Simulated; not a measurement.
# (ZnS)3(BeTe)1 [001] superlattice, started as zinc blende: from the cell to its phonons

Aim: the phonons of (ZnS)3(BeTe)1 [001] superlattice, started as zinc blende at a cell relaxed beforehand at this level.

Calculated with an electronic-structure code; DFT PBEsol, scalar-relativistic, plane waves, PAW.

The structure was built from a prototype and need not be the compound's stable phase.

In doubt: the program warns that the response may not be converged on this k-mesh (step 2), which bears on the force constants and all frequencies.

### 1. Starting point

The structure is orthorhombic, space group Pmm2 (No. 25). Conventional cell: a = 3.815 Å, b = 3.844 Å, c = 10.830 Å, α = 90.00°, β = 90.00°, γ = 90.00°. Be has 2 S at 2.19 Å and 2 Te at 2.39 Å nearest. Nearest to S lie 4 Zn at 2.33 Å. S has 4 Zn at 2.33 Å nearest. S has 2 Be at 2.19 Å and 2 Zn at 2.34 Å nearest. Nearest to Te lie 2 Be at 2.39 Å and 2 Zn at 2.56 Å. Nearest to Zn lie 2 S at 2.33 Å and 2 Te at 2.56 Å. Farther neighbours and most contacts between anions are not listed.

### 2. Zone-centre response

The cell comes from relaxations at this level that are not shown. The zone centre is the only wavevector solved here; it holds the modes that light can see, as far as symmetry allows. The response to a homogeneous field gives the Born charges and the dielectric tensor, and its change with displacement the Raman tensors.

Contents of input.yaml:

```yaml
crystal:
  lattice:
    - [2.7182499466, 2.7182499466, 0.0]
    - [-2.6973046037, 2.6973046037, 0.0]
    - [0.0, 0.0, 10.8298579703]
  atoms:
    - { symbol: Be, position: [0.5, 0.5, 0.7249267473] }
    - { symbol: S, position: [0.5, 0.0, 0.1358287335] }
    - { symbol: S, position: [0.0, 0.5, 0.3800848223] }
    - { symbol: S, position: [0.5, 0.0, 0.6256855051] }
    - { symbol: Te, position: [0.0, 0.5, 0.8568285564] }
    - { symbol: Zn, position: [0.0, 0.0, 0.014803732] }
    - { symbol: Zn, position: [0.5, 0.5, 0.2589379997] }
    - { symbol: Zn, position: [0.0, 0.0, 0.5029039036] }
kpoints:
  mp_grid: { grid: [8, 8, 2] }
hamiltonian:
  xc: pbesol
scf:
  occupations: { method: fixed }
output:
  eigenvalues: true
phonons:
  method: dfpt
  dielectric: true
  rigid_motions: translations
  raman: true
```

The run is started by

```bash
$ dft run input.yaml --threads 8 --pin off --max-ram 14336MiB --backend cpu --events-out ev --progress --plain --runs-dir out
```

Numbers of over 12 decimals in the logs are rounded to 6 here.

The log of the run:

```text
Engine: dft, x86_64-unknown-linux-gnu
Pseudopotentials: kind: paw
Pseudopotential: Be, paw, valence charge 2, recommended cutoff 420 eV (normal), Be.paw
Pseudopotential: S, paw, valence charge 6, recommended cutoff 420 eV (normal), S.paw
Pseudopotential: Te, paw, valence charge 16, recommended cutoff 420 eV (normal), Te.paw
Pseudopotential: Zn, paw, valence charge 12, recommended cutoff 420 eV (normal), Zn.paw
Functional definition: PBEsol
  exchange = pbesol_x
  correlation = pbesol_c
Crystal: 8 atoms, lattice volume = 158.808 Å³
Basis set: ecut = 420 eV, 3085 PW (Γ), exchange–correlation on 54×54×150 points (8 copies of the dense FFT grid, shifted against one another)
Bands: 44, of which v1, the nominal top of the filled ones, is band 36 counted from 1 (35 counted from 0)
Symmetry: 4 space group operations
k-points: 68 of 128 (irreducible under 1 space group operation, time reversal used)
Non-local potential: Be, projectors of the file, l = 0: 2, l = 1: 2, l = 2: 1
Non-local potential: S, projectors of the file, l = 0: 2, l = 1: 2, l = 2: 2
Non-local potential: Te, projectors of the file, l = 0: 2, l = 1: 2, l = 2: 2, l = 3: 2
Non-local potential: Zn, projectors of the file, l = 0: 2, l = 1: 2, l = 2: 3, l = 3: 1
PAW form: soft (Blöchl's): semilocal exchange-correlation on the pseudo side does not see the compensation charge
PAW frozen core: Be, regenerated for the run's functional, and the local potential with it (the file was generated under x = pbe(κ = 0.804, μ = 0.219515), c = pbe(β = 0.066725))
PAW frozen core: S, regenerated for the run's functional, and the local potential with it (the file was generated under x = pbe(κ = 0.804, μ = 0.219515), c = pbe(β = 0.066725))
PAW frozen core: Te, regenerated for the run's functional, and the local potential with it (the file was generated under x = pbe(κ = 0.804, μ = 0.219515), c = pbe(β = 0.066725))
PAW frozen core: Zn, regenerated for the run's functional, and the local potential with it (the file was generated under x = pbe(κ = 0.804, μ = 0.219515), c = pbe(β = 0.066725))
PAW one-centre angular grid: Be, 110 points (default); XC on 64 Gauss nodes
PAW one-centre angular grid: S, 110 points (default); XC on 64 Gauss nodes
PAW one-centre angular grid: Te, 590 points (default); XC on 64 Gauss nodes
PAW one-centre angular grid: Zn, 590 points (default); XC on 64 Gauss nodes
Initial density: superposition of atomic densities (neutral atoms: chi_scale 0, normalization atom), corrected by the library's trained network
Initial wavefunctions: pseudopotential atomic-orbital guess
Functional: x = pbesol(κ = 0.804, μ = 0.123457), c = pbesol(β = 0.046)
SCF iter   1: F=—  HF=-19494.809837 eV  |F-HF|=—  |Δ(HF+E_count)|=         —  Δρ=4.86e-3  dr2=4.97e-2  ethr=1.77e-3  ⟨swp⟩=5.3  Hψ=11592  notcnv=0  defer=373
preconditioner: auto → Resta (q_TF=auto, 2.391 Å⁻¹)  ε∞=6.0  [insulator: Δε(μ)=1.267 eV  Ē_g=10.387 eV  n_scr=36 (ndim 8)  ℏωp=23.2 eV  f_vac=0.016  ε∞_Penn≈6.0]
SCF iter   2: F=—  HF=-19494.796258 eV  |F-HF|=—  |Δ(HF+E_count)|=   1.36e-2  Δρ=1.79e-3  dr2=9.01e-3  ethr=6.91e-5  ⟨swp⟩=3.1  Hψ=5746  notcnv=0  defer=408
SCF iter   3: F=—  HF=-19494.794477 eV  |F-HF|=—  |Δ(HF+E_count)|=   1.78e-3  Δρ=1.31e-3  dr2=1.94e-3  ethr=1.25e-5  ⟨swp⟩=2.7  Hψ=5006  notcnv=0  defer=407
SCF iter   4: F=—  HF=-19494.793715 eV  |F-HF|=—  |Δ(HF+E_count)|=   7.62e-4  Δρ=3.67e-4  dr2=2.36e-4  ethr=2.69e-6  ⟨swp⟩=2.0  Hψ=4775  notcnv=0  defer=408
SCF iter   5: F=—  HF=-19494.793767 eV  |F-HF|=—  |Δ(HF+E_count)|=   5.27e-5  Δρ=1.19e-4  dr2=3.99e-5  ethr=3.28e-7  ⟨swp⟩=2.0  Hψ=5253  notcnv=0  defer=330
SCF iter   6: F=—  HF=-19494.793772 eV  |F-HF|=—  |Δ(HF+E_count)|=   4.67e-6  Δρ=5.68e-5  dr2=5.24e-6  ethr=5.54e-8  ⟨swp⟩=2.0  Hψ=5251  notcnv=0  defer=264
[...]
ASR residual: 7.104e-5 → 0.000e0 eV/Å²; symmetrization residual: 4.740e-6 eV/Å²
  ASR residual per site (eV/Å²): 7.10e-5 6.73e-5 4.94e-5 3.99e-5 4.42e-5 4.89e-5 4.13e-5 3.29e-5
  Γ frequencies (cm⁻¹): 0.00 0.00 0.00 64.33 67.59 80.08 82.71 93.18 122.58 129.56 152.56 195.81 213.91 278.02 279.36 282.87 290.90 299.20 300.17 305.19 323.62 384.04 485.68 526.90
  ε∞ (high-frequency dielectric tensor):
        6.660865    -0.069291    -0.000000
       -0.069291     6.660865    -0.000000
       -0.000000    -0.000000     6.628098
  ε⁰ (static dielectric tensor: ions relaxed, cell fixed):
        9.576007    -0.417877     0.000000
       -0.417877     9.576007    -0.000000
        0.000000    -0.000000     9.259502
  ε⁰ − ε∞ (ionic part):
        2.915142    -0.348586     0.000000
       -0.348586     2.915142    -0.000000
        0.000000    -0.000000     2.631404
  softest optical mode at Γ: 64.33 cm⁻¹; the repairs (sum rule, projections) moved no ω² at Γ by more than (2.47 cm⁻¹)²
  Born effective charges Z* (e; rows j = field, columns β = displacement):
    site 0:
         1.64927   -0.11957   -0.00000
        -0.11957    1.64927   -0.00000
         0.00000   -0.00000    1.37532
    site 1:
        -2.05242    0.02148    0.00000
         0.02148   -2.05242    0.00000
[...]
site 2:
[...]
site 3:
[...]
site 4:
[...]
site 5:
[...]
site 6:
[...]
-0.00775    1.98942   -0.00000
        -0.00000   -0.00000    2.07516
    site 7:
         1.97351    0.01282   -0.00000
         0.01282    1.97351   -0.00000
         0.00000   -0.00000    2.13488
  Z* charge neutrality: 2.042e-2 e pre-enforcement
  solved inside a basis spanned on kpoints, on 14×14×6 k-points transformed towards the longest dipole: ε∞ is read to err by 4.2e-2, Z* by 2.2e-2 e (field_mesh: kpoints solves on kpoints); Z* is corrected for what the basis lacks
  Raman tensors (in the event stream and the table raman_tensors.tsv): an entry may err by 1.6e0 Å², one of the second-order susceptibility by 2.8e0 pm/V (basis, points and sum rule); their sum over the sites missed zero by 6.254e-3 Å² ahead of its enforcement
  optical modes at Γ without the LO–TO term, one row a degenerate level:
      ω (cm⁻¹)  modes    IR ((D/Å)²/amu)  static Raman (Å⁴/amu)  depolarisation
         64.33      1             0.0250                 2.1178           0.750
         67.59      1             0.0072                 0.4617           0.750
         80.08      1             0.0199                 1.3275           0.750
         82.71      1             0.0175                 0.4265           0.750
         93.18      1             0.0704                 5.4926           0.750
        122.58      1             0.1202                10.0574           0.060
        129.56      1             0.4376                22.0132           0.750
        152.56      1             0.1111                 3.6514           0.100
        195.81      1             0.5818                16.2391           0.750
        213.91      1             1.1971                53.2839           0.046
        278.02      1             5.0655                40.2165           0.054
        279.36      1            11.2767                 0.0001               —
        282.87      1             9.0952                 0.7840           0.750
        290.90      1             0.1057                14.1324           0.750
        299.20      1             6.5320                23.8160           0.023
[...]
optical modes at Γ + LO–TO along q̂ = [1.0000, 0.0000, 0.0000]:
      ω (cm⁻¹)  modes    IR ((D/Å)²/amu)  static Raman (Å⁴/amu)  depolarisation
[...]
optical modes at Γ + LO–TO along q̂ = [0.0000, 1.0000, 0.0000]:
      ω (cm⁻¹)  modes    IR ((D/Å)²/amu)  static Raman (Å⁴/amu)  depolarisation
[...]
optical modes at Γ + LO–TO along q̂ = [0.0000, 0.0000, 1.0000]:
      ω (cm⁻¹)  modes    IR ((D/Å)²/amu)  static Raman (Å⁴/amu)  depolarisation
[...]
279.36      1            11.2767                 0.0001               —
[...]
323.61      1             0.0162                38.9761           0.032
        329.68      1            10.3737                 5.4258           0.735
        384.04      1            11.2590                21.5842           0.750
        485.68      1             7.5015                89.8651           0.750
        538.08      1             6.6671               624.0485           0.032
[key lines of the parts left out:]
SCF converged after 13 iterations
Free energy (F): -19494.793773 eV
Fermi energy:    7.285824 eV
```

Elapsed: 11 min, on 8 threads of Intel Xeon Platinum 8488C (Sapphire Rapids), shared host; peak memory 4.6 GiB; 76 min of CPU time.

Reading the cycles: dr2 is the Hartree energy of the density residual (eV), the measure of convergence; HF is the Harris–Foulkes estimate of the energy, which meets the free energy F at convergence.

A gap read on the k-mesh alone can miss the band edges.

Numbers from this step:

```
gap on the k-mesh                                       : 1.196 eV
volume per atom                                         : 19.85 Å³
sum-rule residual before enforcement                    : 7.10e-5 eV/Å²
miss of the charge sum rule                             : 0.02042 e
estimated error of the dielectric tensor                : 0.04208
estimated error of the Born charges                     : 0.02215 e
point group                                             : mm2
highest optical mode at the zone centre (no LO-TO term) : 526.9 cm⁻¹
lowest optical zone-centre mode                         : 64.33 cm⁻¹
mean high-frequency dielectric constant                 : 6.650
largest Born charge (third of the trace)                : -2.040 e
mean static dielectric constant                         : 9.470
top of the zone-centre spectrum with the field          : 538.1 cm⁻¹
```

Without the LO-TO term. Patterns of degenerate modes are one choice out of their space. Modes at Γ, with each element's share of the kinetic energy:

| mode | frequency (cm⁻¹) | symmetry | Be % | S % | Te % | Zn % |
| --- | --- | --- | --- | --- | --- | --- |
| 1 | 0.0 | acoustic | 2 | 22 | 30 | 46 |
| 2 | 0.0 | acoustic | 2 | 22 | 30 | 46 |
| 3 | 0.0 | acoustic | 2 | 22 | 30 | 46 |
| 4 | 64.3 | B1 | 0 | 13 | 31 | 56 |
| 5 | 67.6 | B2 | 2 | 16 | 32 | 50 |
| 6 | 80.1 | B2 | 0 | 18 | 11 | 71 |
| 7 | 82.7 | B1 | 0 | 22 | 0 | 77 |
| 8 | 93.2 | B2 | 1 | 12 | 21 | 67 |
| 9 | 122.6 | A1 | 0 | 11 | 41 | 48 |
| 10 | 129.6 | B1 | 21 | 61 | 0 | 18 |
| 11 | 152.6 | A1 | 1 | 25 | 5 | 68 |
| 12 | 195.8 | B1 | 1 | 5 | 39 | 55 |
| 13 | 213.9 | A1 | 0 | 3 | 17 | 80 |
| 14 | 278.0 | A1 | 2 | 73 | 5 | 20 |
| 15 | 279.4 | B2 | 0 | 71 | 1 | 29 |
| 16 | 282.9 | B1 | 0 | 72 | 0 | 27 |
| 17 | 290.9 | B2 | 1 | 78 | 0 | 21 |
| 18 | 299.2 | A1 | 3 | 76 | 0 | 21 |
| 19 | 300.2 | B1 | 1 | 79 | 0 | 20 |
| 20 | 305.2 | B2 | 0 | 82 | 0 | 18 |
| 21 | 323.6 | A1 | 0 | 84 | 0 | 16 |
| 22 | 384.0 | B1 | 74 | 25 | 0 | 0 |
| 23 | 485.7 | B2 | 93 | 2 | 5 | 0 |
| 24 | 526.9 | A1 | 92 | 7 | 1 | 0 |

Displacements in mode 4 (64.3 cm⁻¹), the largest set to 1:
```
Be1 -0.12  0.12  0.00
S2  -0.59  0.59  0.00
S3  -0.88  0.88  0.00
S4  -0.28  0.28  0.00
Te5  0.86 -0.86  0.00
Zn6  1.00 -1.00  0.00
Zn7 -0.80  0.80  0.00
Zn8 -1.00  1.00  0.00
```

Displacements in mode 24 (526.9 cm⁻¹), the largest set to 1:
```
Be1  0.00  0.00  1.00
S2   0.00  0.00  0.03
S3   0.00  0.00  0.03
S4   0.00  0.00 -0.14
Te5  0.00  0.00 -0.03
Zn6  0.00  0.00 -0.02
Zn7  0.00  0.00 -0.01
Zn8  0.00  0.00 -0.01
```

Optical modes at the zone centre, without and with the macroscopic field of the longitudinal modes; each column is sorted by frequency, so a row need not hold one and the same mode. Modes with and without the field, by row:

| rank among optical modes | no field (cm⁻¹) | q along (1, 0, 0) (cm⁻¹) | q along (0, 0, 1) (cm⁻¹) |
| --- | --- | --- | --- |
| 1 | 64.3 | 64.5 | 64.3 |
| 2 | 67.6 | 67.6 | 67.6 |
| 3 | 80.1 | 80.2 | 80.1 |
| 4 | 82.7 | 82.8 | 82.7 |
| 5 | 93.2 | 93.4 | 93.2 |
| 6 | 122.6 | 122.6 | 123.2 |
| 7 | 129.6 | 130.7 | 129.6 |
| 8 | 152.6 | 152.6 | 153 |
| 9 | 195.8 | 196.7 | 195.8 |
| 10 | 213.9 | 213.9 | 217.2 |
| 11 | 278 | 278 | 279.4 |
| 12 | 279.4 | 281.2 | 282.9 |
| 13 | 282.9 | 290.8 | 285.1 |
| 14 | 290.9 | 299.2 | 290.9 |
| 15 | 299.2 | 299.5 | 300.2 |
| 16 | 300.2 | 304.9 | 305.2 |
| 17 | 305.2 | 310.4 | 323.6 |
| 18 | 323.6 | 323.6 | 329.7 |
| 19 | 384 | 401.3 | 384 |
| 20 | 485.7 | 495.9 | 485.7 |
| 21 | 526.9 | 526.9 | 538.1 |

Born charge (rows field, columns displacement) (e), principal values of the symmetric part by kind of site:

| atom | atoms with these values | low | middle | high | mean |
| --- | --- | --- | --- | --- | --- |
| Be1 | 1 | 1.38 | 1.53 | 1.77 | 1.56 |
| S2 | 1 | -2.07 | -2.03 | -2.02 | -2.04 |
| S3 | 1 | -2.12 | -2.02 | -1.98 | -2.04 |
| S4 | 1 | -2.24 | -1.99 | -1.79 | -2.01 |
| Te5 | 1 | -1.57 | -1.30 | -1.21 | -1.36 |
| Zn6 | 1 | 1.78 | 1.85 | 1.91 | 1.85 |
| Zn7 | 1 | 1.98 | 2.00 | 2.08 | 2.02 |
| Zn8 | 1 | 1.96 | 1.99 | 2.13 | 2.03 |

In full for S2:

```
-2.05  0.02  0.00
 0.02 -2.05  0.00
 0.00  0.00 -2.02
```

High-frequency dielectric tensor:

```
 6.66 -0.07  0.00
-0.07  6.66  0.00
 0.00  0.00  6.63
```

Static dielectric tensor (ions relaxed, fixed cell):

```
 9.58 -0.42  0.00
-0.42  9.58  0.00
 0.00  0.00  9.26
```

Transverse modes. Infrared lines, with heights relative to the strongest:

| position (cm⁻¹) | relative intensity |
| --- | --- |
| 64 | 0.2 |
| 68 | 0.1 |
| 80 | 0.2 |
| 83 | 0.2 |
| 93 | 0.6 |
| 123 | 1.1 |
| 130 | 3.9 |
| 153 | 1.0 |
| 196 | 5.2 |
| 214 | 11 |
| 278 | 45 |
| 279 | 100 |
| 283 | 81 |
| 291 | 0.9 |
| 299 | 58 |
| 300 | 2.5 |
| 305 | 0.6 |
| 324 | 0.0 |
| 384 | 100 |
| 486 | 67 |
| 527 | 46 |

Activity x (w_L - w)^4 (n + 1)/w, 532 nm, 300 K; the tensors are static ones, while 532 nm light lies above the computed direct gap, where resonance would change the heights; modes without the macroscopic field alone. Lines of the Raman spectrum (strongest = 100):

| position (cm⁻¹) | relative intensity |
| --- | --- |
| 64 | 14 |
| 68 | 2.7 |
| 80 | 5.8 |
| 83 | 1.7 |
| 93 | 18 |
| 123 | 20 |
| 130 | 40 |
| 153 | 5.0 |
| 196 | 15 |
| 214 | 42 |
| 278 | 21 |
| 279 | 0.0 |
| 283 | 0.4 |
| 291 | 6.8 |
| 299 | 11 |
| 300 | 0.0 |
| 305 | 2.4 |
| 324 | 16 |
| 384 | 6.9 |
| 486 | 21 |
| 527 | 100 |

Static second-order susceptibility (pm/V), twice the coefficient d of second-harmonic generation. Second order susceptibility, by row:

| field along | xx | yy | zz | yz | xz | xy |
| --- | --- | --- | --- | --- | --- | --- |
| x | 0 | 0 | 0 | 19.36 | 19.54 | 0 |
| y | 0 | 0 | 0 | 19.54 | 19.36 | 0 |
| z | 19.54 | 19.54 | 15.91 | 0 | 0 | 19.36 |

Before it was imposed, the acoustic sum rule was missed by 7.1e-5 eV/Å² and the charge sum rule by 0.020 e. Small misses are needed for a sound result but don't prove that mesh and cutoff are converged. The lowest optical mode is real, 64.3 cm⁻¹.

The log warns of the k mesh: “the force constants stand on the 8×8×2 k-mesh, whose period is 10.17 times the interband length at k = (0.0000, 0.0000, 0.0000), direct gap 1.335 eV, under 14: take them and everything formed from them as unconverged”.

### 3. Isotope substitution, element S, natural mass 32.06 amu

An isotope changes the mass and not the force constants, so no new electronic calculation is needed; the shifts show which modes move this element.

The same force constants with the mass of S changed from 32.060 to 33.968 u (phonopy, no LO-TO term). Both lists are sorted by frequency; levels can cross, so a row need not hold one and the same mode. Modes under 3 cm⁻¹ are left out. Isotope shifts, by row:

| q | rank | natural mass (cm⁻¹) | changed mass (cm⁻¹) |
| --- | --- | --- | --- |
| 0 0 0 | 4 | 64.33 | 64.1 |
| 0 0 0 | 5 | 67.59 | 67.27 |
| 0 0 0 | 6 | 80.08 | 79.65 |
| 0 0 0 | 7 | 82.71 | 82.17 |
| 0 0 0 | 8 | 93.18 | 92.85 |
| 0 0 0 | 9 | 122.6 | 122.2 |
| 0 0 0 | 10 | 129.6 | 127.3 |
| 0 0 0 | 11 | 152.6 | 151.4 |
| 0 0 0 | 12 | 195.8 | 195.5 |
| 0 0 0 | 13 | 213.9 | 213.7 |
| 0 0 0 | 14 | 278 | 272.2 |
| 0 0 0 | 15 | 279.4 | 273.8 |
| 0 0 0 | 16 | 282.9 | 277.1 |
| 0 0 0 | 17 | 290.9 | 284.5 |
| 0 0 0 | 18 | 299.2 | 292.8 |
| 0 0 0 | 19 | 300.2 | 293.4 |
| 0 0 0 | 20 | 305.2 | 298.1 |
| 0 0 0 | 21 | 323.6 | 316 |
| 0 0 0 | 22 | 384 | 381.3 |
| 0 0 0 | 23 | 485.7 | 485.4 |
| 0 0 0 | 24 | 526.9 | 525.9 |

A mode of this element alone would shift by -2.85 %. The highest zone-centre frequency without the field goes from 526.9 to 525.9 cm⁻¹ (-0.2 %). The product of the frequency ratios over all optical modes at Γ is 0.786; the product rule, (m/m′)^(3k/2) (M′/M)^(3/2) with k = 3 such atoms and M the mass of the cell, gives 0.786.

### 4. Another isotope, element Te, natural mass 127.6 amu

The same for Te, from 127.60 to 129.91 u.

A mode of this element alone would shift by -0.89 %. The highest zone-centre frequency without the field goes from 526.9 to 526.8 cm⁻¹ (-0.0 %). The product of the frequency ratios over all optical modes at Γ is 0.981; the product rule, (m/m′)^(3k/2) (M′/M)^(3/2) with k = 1 such atoms and M the mass of the cell, gives 0.981.

### 5. Another isotope, element Zn, natural mass 65.38 amu

The same for Zn, from 65.38 to 67.92 u.

A mode of this element alone would shift by -1.89 %. The highest zone-centre frequency without the field goes from 526.9 to 526.9 cm⁻¹ (-0.0 %). The product of the frequency ratios over all optical modes at Γ is 0.865; the product rule, (m/m′)^(3k/2) (M′/M)^(3/2) with k = 3 such atoms and M the mass of the cell, gives 0.865.

### 6. Outcome

```
space group (within 0.01 Å)                             : Pmm2
volume per atom                                         : 19.9 Å³
gap on the k-mesh                                       : 1.20 eV
highest optical mode at the zone centre (no LO-TO term) : 527 cm⁻¹
top of the zone-centre spectrum with the field          : 538 cm⁻¹
lowest optical zone-centre mode                         : 64.3 cm⁻¹
mean high-frequency dielectric constant                 : 6.65
mean static dielectric constant                         : 9.47
largest Born charge (third of the trace)                : -2.04 e
imaginary modes at Γ (the only wavevector solved)       : none
```

**Reading.** The structure is stable against zone-centre distortions, since no mode there is imaginary; other wavevectors were not solved, so zone-boundary instabilities are untested. Without the field, the optical modes at Γ span 64 to 527 cm⁻¹. No dispersion was computed. The highest mode in this list at Γ, 526.9 cm⁻¹, is mostly motion of Be (92 % of the kinetic energy). With the macroscopic field of the longitudinal modes the top of the zone-centre spectrum lies at 538 cm⁻¹, against 527 cm⁻¹ without it. Lattice motion raises the mean dielectric constant from 6.650 to 9.470. The strongest infrared line is at 279 cm⁻¹. Averaged over orientations, the strongest Raman line at 532 nm and 300 K is at 527 cm⁻¹, among the modes without the field; their longitudinal partners can be Raman active too. The tensors are the static, non-resonant ones, while 532 nm light (2.33 eV) lies above the computed gap. With the field response the log warns that the k mesh is coarse for the force constants too, so the frequencies may not be converged. Spin-orbit coupling is left out, which can matter for the heavy elements here. The starting cell was built on a prototype and not taken from a measurement, so the phase need not exist. These are harmonic frequencies at zero temperature: anharmonic shifts, linewidths and thermal expansion are left out.

[Logs are printed without paths, hosts, clocks, repeated set-up lines and the standing remarks that a program may print on its own settings, such as how far it seeks lower states.]

[Hosts, paths, dates, database ids (printed as entryN), source tags and the programs' standing remarks are cut or masked in the printed files.]
